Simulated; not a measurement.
# 5-layer 1T-MgF2 (AA) in a perpendicular field, part 2 of 4

Aim: how the 5-layer 1T-MgF2 (AA) screens a field along its normal, and what the field does to its bands. A positive field points along +c.

Plane-wave DFT, LDA, built-in PAW.

So far, gap on the k-mesh (eV): step 2 (relaxing the slab) 6.96.

## Step 3: Single point, field 0, start network

A sawtooth potential applies the field, turning back in the middle of the vacuum. With the dipole correction the typed value is the field outside the slab. The induced dipole is small, so the SCF threshold is tight.

The cell differs from the one that the last finished run ended in (c 70.444 → 36.725 Å).

Input file input.yaml:

```yaml
crystal:
  lattice:
    - [3.0287851106, 0.0, 0.0]
    - [-1.5143925553, 2.6230048484, 0.0]
    - [0.0, 0.0, 36.7250244442]
  atoms:
    - { symbol: F, position: [0.6666666667, 0.3333333333, 0.2450645067] }
    - { symbol: Mg, position: [0.0, 0.0, 0.2701622254] }
    - { symbol: F, position: [0.3333333333, 0.6666666667, 0.2952745188] }
    - { symbol: F, position: [0.6666666667, 0.3333333333, 0.3599280275] }
    - { symbol: Mg, position: [0.0, 0.0, 0.3850425014] }
    - { symbol: F, position: [0.3333333333, 0.6666666667, 0.4101566262] }
    - { symbol: F, position: [0.6666666667, 0.3333333333, 0.4748860956] }
    - { symbol: Mg, position: [0.0, 0.0, 0.5] }
    - { symbol: F, position: [0.3333333333, 0.6666666667, 0.5251139044] }
    - { symbol: F, position: [0.6666666667, 0.3333333333, 0.5898433738] }
    - { symbol: Mg, position: [0.0, 0.0, 0.6149574986] }
    - { symbol: F, position: [0.3333333333, 0.6666666667, 0.6400719725] }
    - { symbol: F, position: [0.6666666667, 0.3333333333, 0.7047254812] }
    - { symbol: Mg, position: [0.0, 0.0, 0.7298377746] }
    - { symbol: F, position: [0.3333333333, 0.6666666667, 0.7549354933] }
kpoints:
  mp_grid: { grid: [18, 18, 1] }
  band_path:
    path: [[0, 0, 0], [0.5, 0, 0], [0.33333333, 0.33333333, 0], [0, 0, 0]]
    npoints: 16
hamiltonian:
  xc: lda
scf:
  occupations: { method: fermi_dirac, width: 0.05 }
  convergence: { dr2_threshold: 1.0e-10 }
efield:
  axis: 3
  dipole_correction: true
  ramp_position: 0.97
  ramp_width: 0.06
  amplitude: 0
output:
  dos: { projected: true, e_range: [-6, 5] }
  bader: true
  write_potential: true
  write_density: true
  volumetric_format: npy
  elf: true
```

On the command line:

```console
$ dft run input.yaml --threads 4 --pin off --max-ram 12288MiB --backend cpu --events-out ev --progress --plain --runs-dir out
```

Numbers of over 12 decimals in the logs are rounded to 6 here.

Log:

```text
[...]
Crystal: 15 atoms, lattice volume = 291.763 Å³
Basis set: ecut = 420 eV, 5607 PW (Γ)
Bands: 75, of which v1, the nominal top of the filled ones, is band 60 counted from 1 (59 counted from 0)
Symmetry: 6 space group operations
k-points: 37 of 324 (time reversal used)
[...]
SCF iter   1: F=—  HF=-17469.843859 eV  |F-HF|=—  |Δ(HF+E_count)|=         —  Δρ=1.53e-2  dr2=4.54e-1  ethr=1.77e-3  p=0.000 e·Å  D=3.80e-14 V/Å  ΔV_dip=-0.00 eV  dr2_dipole=5.90e-8  V_vac-E_F(+/−)=6.13/6.13 eV  ⟨swp⟩=10.2  Hψ=13895  notcnv=0  defer=36
efield: sawtooth ramp at fractional position 0.9700 (set: `efield.ramp_position`, or a place that a band, a saddle search or an elastic batch's reference lends), width 0.0600; the density the first Hamiltonian is built on has a dipole p = 0.000 e·Å; the dipole correction subtracts the counter field D = 3.80e-14 V/Å, which shifts the + side's vacuum level by -0.00 eV against the − side's; the planar-averaged density in the ramp window peaks in size at 1.6e-5 e/Å³
[...]
SCF iter   2: F=—  HF=-17469.692943 eV  |F-HF|=—  |Δ(HF+E_count)|=   1.51e-1  Δρ=4.01e-3  dr2=1.29e-2  ethr=3.78e-4  p=0.000 e·Å  D=6.84e-5 V/Å  ΔV_dip=-0.00 eV  dr2_dipole=1.63e-8  V_vac-E_F(+/−)=6.34/6.35 eV  ⟨swp⟩=2.1  Hψ=4733  notcnv=0  defer=336
[...]
SCF iter  10: F=-17469.685030 eV  HF=-17469.685030 eV  |F-HF|=4.73e-11  |Δ(HF+E_count)|=  6.91e-11  Δρ=7.50e-8  dr2=9.59e-12  ethr=1.00e-12  p=-0.000 e·Å  D=-4.73e-8 V/Å  ΔV_dip=0.00 eV  dr2_dipole=5.25e-15  V_vac-E_F(+/−)=6.27/6.27 eV  ⟨swp⟩=13.8  Hψ=11719  notcnv=0
SCF 1 converged in 10 iterations: F = -17469.685030 eV  dr2 = 9.59e-12
[...]
NSCF: frozen V_eff on 49 k-points
efield: sawtooth ramp at fractional position 0.9700 (kept from the solve that this one continues, or follows in the run), width 0.0600; the density the first Hamiltonian is built on has a dipole p = -0.000 e·Å; the dipole correction subtracts the counter field D = -4.73e-8 V/Å, which shifts the + side's vacuum level by +0.00 eV against the − side's; the planar-averaged density in the ramp window peaks in size at 1.9e-6 e/Å³
[...]
SCF converged after 10 iterations
Free energy (F): -17469.685030 eV
[...]
Internal energy: -17469.685030 eV  (E = F + TS)
E sigma→0 (E₀):  -17469.685030 eV
Fermi energy:    0.282439 eV
Dipole field:    D = 0.000000 V/Å  (p = 0.000000 e·Å, saw-weighted, corrected)
Work function:   Φ+ = 6.2650 eV   Φ− = 6.2652 eV
Levels:          The Fermi level and band energies are counted from a zero that moves with the ramp; work functions are not
[...]
--- Band table (eV; the first three rows and the last of 37) ---
  k-point 0: bands = [... 56 lower, -3.9380, -3.7996, -3.5097, -3.3077, 3.6692, 3.9162, 4.3100, 4.8201, ... 11 higher]
  k-point 1: bands = [... 56 lower, -3.9392, -3.7207, -3.4775, -3.2993, 3.7935, 4.0334, 4.4169, 4.9158, ... 11 higher]
  k-point 2: bands = [... 56 lower, -3.8147, -3.6132, -3.4242, -3.2889, 4.1453, 4.3666, 4.7229, 5.1907, ... 11 higher]
  k-point 36: bands = [... 56 lower, -3.7369, -3.7369, -3.6520, -3.6520, 9.4302, 9.5370, 9.6993, 9.8783, ... 11 higher]
--- Bader charges: 15 sites ---
  site symbol  charge [e]  shift [e]
     0      F     -0.8746     0.0032
     1     Mg      1.7491     0.0064
     2      F     -0.8745     0.0032
     3      F     -0.8745     0.0032
     4     Mg      1.7490     0.0064
     5      F     -0.8745     0.0032
     6      F     -0.8745     0.0032
     7     Mg      1.7490     0.0064
     8      F     -0.8745     0.0032
     9      F     -0.8745     0.0032
    10     Mg      1.7490     0.0064
    11      F     -0.8745     0.0032
    12      F     -0.8745     0.0032
    13     Mg      1.7491     0.0064
    14      F     -0.8746     0.0032
  estimated error of the sums over rays = 3.4e-4 e
```

Elapsed: 67 s, on 4 threads of Arm Neoverse V1, shared host; peak memory 1.3 GiB.

Numbers from this step:

```
gap on the k-mesh                  : 6.958 eV
dipole along the normal            : 5.38e-8 e·Å
gap along the path                 : 6.958 eV
smallest direct gap along the path : 6.977 eV
ionisation energy, upper face      : 9.836 eV
electron affinity, upper face      : 2.878 eV
gap, the smaller of path and mesh  : 6.958 eV
```

Running mean over a fixed 2.8 Å (it still follows the layers) of the planar mean; the ramp of the sawtooth is left out. The electron's electrostatic potential energy less the Fermi level by z:

z (Å), electron's electrostatic potential energy less the Fermi level (eV) and a bar from the least value:
```
        4       6.27 ##############################
        5       6.26 ##############################
        6       6.26 ##############################
        7       6.04 #############################
        8       2.43 #####################
        9      -3.46 ########
       10      -6.74 
       11      -2.67 #########
       12       0.51 #################
       13      -2.33 ##########
       14      -6.62 
       15      -3.80 #######
       16       0.41 ################
       17      -1.13 #############
       18      -6.00 ##
       19      -4.86 ####
       20      -0.02 ################
       21      -0.17 ###############
       22      -5.10 ####
       23      -5.80 ##
       24      -0.88 ##############
       25       0.32 ################
       26      -4.08 ######
       27      -6.52 #
       28      -1.91 ###########
       29       3.78 ########################
       30       6.19 ##############################
       31       6.26 ##############################
       32       6.26 ##############################
       33       6.27 ##############################
```

The density of states has structure finer than the step of the table below, so its rows give means over 0.25 eV, whole bins alone (the curve runs from -6 to 5 eV). Peaks (eV: height): -4.730: 25.3, -4.590: 34.5, -4.480: 44.5, -4.040: 33.3, -3.900: 33.6, -3.790: 24.5, -3.680: 19.0.

The density of states by energy, zero at the Fermi level of the run, which the smearing sets inside the gap; means over each step:

energy (eV), density of states (states/eV a cell) and a bar:
```
    -5.75       10.9 ##########
    -5.50       15.1 ##############
    -5.25       14.5 #############
    -5.00       13.5 ############
    -4.75       20.2 ##################
    -4.50       33.2 ##############################
    -4.25       19.3 #################
    -4.00       25.0 #######################
    -3.75       12.0 ###########
    -3.50        1.5 #
    -3.25        0.0 
    -3.00        0.0 
    -2.75        0.0 
    -2.50        0.0 
    -2.25        0.0 
    -2.00        0.0 
    -1.75        0.0 
    -1.50        0.0 
    -1.25        0.0 
    -1.00        0.0 
    -0.75        0.0 
    -0.50        0.0 
    -0.25        0.0 
     0.00        0.0 
     0.25        0.0 
     0.50        0.0 
     0.75        0.0 
     1.00        0.0 
     1.25        0.0 
     1.50        0.0 
     1.75        0.0 
     2.00        0.0 
     2.25        0.0 
     2.50        0.0 
     2.75        0.0 
     3.00        0.0 
     3.25        0.0 
     3.50        0.2 
     3.75        0.4 
     4.00        0.5 
     4.25        0.7 #
     4.50        0.7 #
     4.75        1.0 #
```

Projected DOS per atom over height of the atomic layer and energy from the Fermi level. Layers: F Mg F F Mg F F Mg F F Mg F F Mg F from below.

Ten even steps from '0' (0.00 states/eV) to '9' (2.51 states/eV), each cell a mean:
```
000000000000000
000000000000000
000000000000000
000000000000000
000000000000000
000000000000000
000000000000000
000000000000000
000000000000000
000000000000000
000000000000000
000000000000000
000000000000000
000000000000000
000000000000000
000000000000000
000000000000000
405505505505504
909909909909909
808808808808808
505505505505505
404404404404404
```
Columns: height of the atomic layer (Å) from 9 to 27.7 (not evenly spaced); rows upwards: energy from the Fermi level (eV) from -5.96 to 4.93.

Electronic bands along the path, in eV, zero at the Fermi level of the run, which the smearing sets inside the gap:

```csv
point,band 57,band 58,band 59,band 60,band 61,band 62,band 63,band 64
Γ,-4.22,-4.08,-3.79,-3.59,3.39,3.63,4.03,4.54
halfway,-3.90,-3.79,-3.71,-3.66,5.39,5.56,5.82,6.17
M,-4.12,-4.11,-4.03,-4.03,8.59,8.59,8.61,8.62
halfway,-4.06,-4.03,-3.96,-3.96,8.86,8.91,8.99,9.07
K,-4.02,-4.02,-3.93,-3.93,9.15,9.25,9.42,9.60
halfway,-3.86,-3.79,-3.74,-3.73,5.94,6.08,6.32,6.64
Γ,-4.22,-4.08,-3.79,-3.59,3.39,3.63,4.03,4.54
```

ELF in the ca plane at fractional y = 0.000, with atoms of Mg within 0.2 Å of it. It is the smooth field of the valence electrons, not physical close to the nuclei.

Ten even steps from '0' (0.00) to '9' (0.64), each cell a mean:
```
00000000000000000000005553000000026551000000
00000000000000000001211321220001202311210002
00000000000000000025773015761015751026740026
00000000000000000137995138982027983149961048
00000000000000000136995127972016983148951038
00000000000000000013541002541003520013530014
00000000000000000000003551000000014540000000
00000000000000000000016354000000035352000000
```
Columns run along c (16.0 Å, from fractional 0.04 to 0.48 of the cell), rows up along a (3.0 Å). Atoms in or near the plane, at fractional coordinates: Mg at (0.27, 0.00), Mg at (0.39, 0.00).

Valence density in the ca plane at fractional y = 0.000, with atoms of Mg within 0.2 Å of it. It is the smooth field of the valence electrons, not physical close to the nuclei.

Values in e/Å³, 5 rows by 16 columns, each cell a mean:
```
 0  0  0  0  0  0  0  0  7  1  0  0  5  2  0  0
 0  0  0  0  0  0  0  0  0  0  0  0  0  0  0  0
 0  0  0  0  0  0  0  0  0  0  0  0  0  0  0  0
 0  0  0  0  0  0  0  0  1  0  0  0  0  0  0  0
 0  0  0  0  0  0  0  0 12  1  0  0  9  4  0  0
```
Columns run along c (16.0 Å, from fractional 0.04 to 0.48 of the cell), rows up along a (3.0 Å). Atoms in or near the plane, at fractional coordinates: Mg at (0.27, 0.00), Mg at (0.39, 0.00).

Electrostatic potential energy in the ca plane at fractional y = 0.000, with atoms of Mg within 0.2 Å of it. With pseudopotentials it is smooth inside the atoms' cores, unlike the true potential.

Ten even steps from '0' (-52 eV) to '9' (7 eV), each cell a mean:
```
99999999999999999999872004899999850016899999
99999999999999999999986457899999975468999999
99999999999999999999998888999999988889999999
99999999999999999999999999999999999999999999
99999999999999999999999889999999998889999999
99999999999999999999988778999999987778999999
99999999999999999999974126899999863137899999
99999999999999999999871003899999840006899999
```
Columns run along c (16.0 Å, from fractional 0.04 to 0.48 of the cell; values clipped at the 3rd and 97th percentile), rows up along a (3.0 Å). Atoms in or near the plane, at fractional coordinates: Mg at (0.27, 0.00), Mg at (0.39, 0.00).

The gap is 6.96 eV, with the valence edge 9.84 eV and the conduction edge 2.88 eV under the upper vacuum level.

## Step 4: Atoms held, field 0.05 V/Å

input.yaml: that of step 3 with these lines changed.

```diff
@@ -36,6 +36,4 @@
   ramp_width: 0.06
-  amplitude: 0
+  amplitude: 0.05
 output:
-  dos: { projected: true, e_range: [-6, 5] }
-  bader: true
   write_potential: true
@@ -43,2 +41 @@
   volumetric_format: npy
-  elf: true
```

Log:

```text
[...]
Crystal: 15 atoms, lattice volume = 291.763 Å³
Basis set: ecut = 420 eV, 5607 PW (Γ)
Bands: 75, of which v1, the nominal top of the filled ones, is band 60 counted from 1 (59 counted from 0)
Symmetry: 6 space group operations
k-points: 37 of 324 (time reversal used)
[...]
k-point 0: bands = [... 56 lower, -3.7487, -3.7487, -3.5147, -3.2499, 3.6093, 3.9284, 4.3196, 4.8237, ... 11 higher]
  k-point 1: bands = [... 56 lower, -3.7555, -3.7175, -3.4801, -3.2369, 3.7321, 4.0457, 4.4268, 4.9194, ... 11 higher]
  k-point 2: bands = [... 56 lower, -3.7746, -3.6143, -3.4235, -3.2149, 4.0797, 4.3789, 4.7336, 5.1943, ... 11 higher]
  k-point 36: bands = [... 56 lower, -3.7350, -3.7142, -3.5562, -3.5350, 9.3565, 9.5422, 9.7163, 9.9268, ... 11 higher]
[key lines of the parts left out:]
SCF converged after 12 iterations
Free energy (F): -17469.685585 eV
Fermi energy:    0.295925 eV
Dipole field:    D = 0.013783 V/Å  (p = 0.022223 e·Å, saw-weighted, corrected)
```

Run time: 51 s. Hardware: 4 threads; peak memory 1.2 GiB.

The dipole is 0.0222 e·Å, and the gap 6.818 eV.

## Step 5: Single point, field -0.05 V/Å

input.yaml: that of step 4 with these lines changed.

```diff
@@ -36,3 +36,3 @@
   ramp_width: 0.06
-  amplitude: 0.05
+  amplitude: -0.05
 output:
```

Log:

```text
[...]
Crystal: 15 atoms, lattice volume = 291.763 Å³
Basis set: ecut = 420 eV, 5607 PW (Γ)
Bands: 75, of which v1, the nominal top of the filled ones, is band 60 counted from 1 (59 counted from 0)
Symmetry: 6 space group operations
k-points: 37 of 324 (time reversal used)
[...]
k-point 0: bands = [... 56 lower, -3.7487, -3.7487, -3.5147, -3.2499, 3.6093, 3.9284, 4.3196, 4.8237, ... 11 higher]
  k-point 1: bands = [... 56 lower, -3.7555, -3.7175, -3.4801, -3.2369, 3.7321, 4.0457, 4.4268, 4.9194, ... 11 higher]
  k-point 2: bands = [... 56 lower, -3.7746, -3.6143, -3.4235, -3.2149, 4.0797, 4.3789, 4.7336, 5.1943, ... 11 higher]
  k-point 36: bands = [... 56 lower, -3.7350, -3.7142, -3.5562, -3.5350, 9.3565, 9.5422, 9.7163, 9.9268, ... 11 higher]
[key lines of the parts left out:]
SCF converged after 12 iterations
Free energy (F): -17469.685585 eV
Fermi energy:    0.295925 eV
Dipole field:    D = -0.013783 V/Å  (p = -0.022224 e·Å, saw-weighted, corrected)
```

Run time: 52 s. Hardware: 4 threads; peak memory 1.2 GiB; 3.4 min of CPU time.

The dipole is -0.0222 e·Å, and the gap 6.818 eV.

## Step 6: Single point, field 0.1 V/Å

input.yaml: that of step 5 with these lines changed.

```diff
@@ -34,5 +34,5 @@
   dipole_correction: true
-  ramp_position: 0.97
-  ramp_width: 0.06
-  amplitude: -0.05
+  ramp_position: 0.9529
+  ramp_width: 0.0942
+  amplitude: 0.1
 output:
```

Log:

```text
[...]
Crystal: 15 atoms, lattice volume = 291.763 Å³
Basis set: ecut = 420 eV, 5607 PW (Γ)
Bands: 75, of which v1, the nominal top of the filled ones, is band 60 counted from 1 (59 counted from 0)
Symmetry: 6 space group operations
k-points: 37 of 324 (time reversal used)
[...]
k-point 0: bands = [... 56 lower, -3.5290, -3.5290, -3.4933, -3.1203, 3.4730, 3.9263, 4.3428, 4.8335, ... 11 higher]
  k-point 1: bands = [... 56 lower, -3.5830, -3.5360, -3.4465, -3.1012, 3.5937, 4.0420, 4.4503, 4.9290, ... 11 higher]
  k-point 2: bands = [... 56 lower, -3.6001, -3.5561, -3.3713, -3.0658, 3.9353, 4.3704, 4.7576, 5.2032, ... 11 higher]
  k-point 36: bands = [... 56 lower, -3.6633, -3.6204, -3.3849, -3.3430, 9.2195, 9.5128, 9.7603, 10.0392, ... 11 higher]
[key lines of the parts left out:]
SCF converged after 12 iterations
Free energy (F): -17469.687252 eV
Fermi energy:    0.313383 eV
Dipole field:    D = 0.027567 V/Å  (p = 0.044448 e·Å, saw-weighted, corrected)
```

Elapsed: 52 s, on 4 threads; peak memory 1.2 GiB; 3.4 min of CPU time.

The dipole is 0.0444 e·Å, and the gap 6.516 eV.

## Step 7: Atoms held, field 0.2 V/Å

input.yaml: that of step 6 with these lines changed.

```diff
@@ -36,3 +36,3 @@
   ramp_width: 0.0942
-  amplitude: 0.1
+  amplitude: 0.2
 output:
```

Log:

```text
[...]
Crystal: 15 atoms, lattice volume = 291.763 Å³
Basis set: ecut = 420 eV, 5607 PW (Γ)
Bands: 75, of which v1, the nominal top of the filled ones, is band 60 counted from 1 (59 counted from 0)
Symmetry: 6 space group operations
k-points: 37 of 324 (time reversal used)
[...]
k-point 0: bands = [... 56 lower, -3.3433, -3.0836, -3.0836, -2.7786, 3.1084, 3.8086, 4.3532, 4.8039, ... 11 higher]
  k-point 1: bands = [... 56 lower, -3.2894, -3.1347, -3.0908, -2.7504, 3.2251, 3.9183, 4.4558, 4.8928, ... 11 higher]
  k-point 2: bands = [... 56 lower, -3.3202, -3.1490, -3.1115, -2.6965, 3.5556, 4.2292, 4.7468, 5.1505, ... 11 higher]
  k-point 36: bands = [... 56 lower, -3.4720, -3.3841, -2.9945, -2.9108, 8.8984, 9.4011, 9.7204, 9.7475, ... 11 higher]
[key lines of the parts left out:]
SCF converged after 12 iterations
Free energy (F): -17469.693920 eV
Fermi energy:    0.333407 eV
Dipole field:    D = 0.055137 V/Å  (p = 0.088903 e·Å, saw-weighted, corrected)
```

Wall time 55 s (4 threads); peak memory 1.2 GiB.

The dipole is 0.0889 e·Å, and the gap 5.750 eV.

## Step 8: Single point, field 0.3 V/Å

input.yaml: that of step 7 with these lines changed.

```diff
@@ -34,6 +34,8 @@
   dipole_correction: true
-  ramp_position: 0.9529
-  ramp_width: 0.0942
-  amplitude: 0.2
+  ramp_position: 0.9509
+  ramp_width: 0.0981
+  amplitude: 0.3
 output:
+  dos: { projected: true, e_range: [-6, 5] }
+  bader: true
   write_potential: true
@@ -41 +43,2 @@
   volumetric_format: npy
+  elf: true
```

Log:

```text
[...]
Crystal: 15 atoms, lattice volume = 291.763 Å³
Basis set: ecut = 420 eV, 5607 PW (Γ)
Bands: 75, of which v1, the nominal top of the filled ones, is band 60 counted from 1 (59 counted from 0)
Symmetry: 6 space group operations
k-points: 37 of 324 (time reversal used)
[...]
1     Mg      1.7490     0.0064
     2      F     -0.8728     0.0032
     3      F     -0.8761     0.0032
     4     Mg      1.7490     0.0064
     5      F     -0.8728     0.0032
     6      F     -0.8761     0.0032
     7     Mg      1.7490     0.0064
[...]
11      F     -0.8728     0.0032
    12      F     -0.8762     0.0032
    13     Mg      1.7490     0.0064
    14      F     -0.8714     0.0032
  estimated error of the sums over rays = 3.4e-4 e
[key lines of the parts left out:]
SCF converged after 12 iterations
Free energy (F): -17469.705033 eV
Fermi energy:    0.334206 eV
Dipole field:    D = 0.082718 V/Å  (p = 0.133372 e·Å, saw-weighted, corrected)
```

It took 75 s on 4 threads; peak memory 1.3 GiB; 4.9 min of CPU time.

The dipole is 0.133 e·Å, and the gap 4.895 eV.

(Part 2 of 4 ends here.)

[Logs are printed without paths, hosts, clocks, repeated set-up lines and the standing remarks that a program may print on its own settings, such as how far it seeks lower states.]

[Hosts, paths, dates, database ids (printed as entryN), source tags and the programs' standing remarks are cut or masked in the printed files.]

[Maps of the electrostatic potential energy from the program leave out the sawtooth potential of an applied field or a dipole correction, so their vacuum need not be flat; planar profiles and work functions include it.]
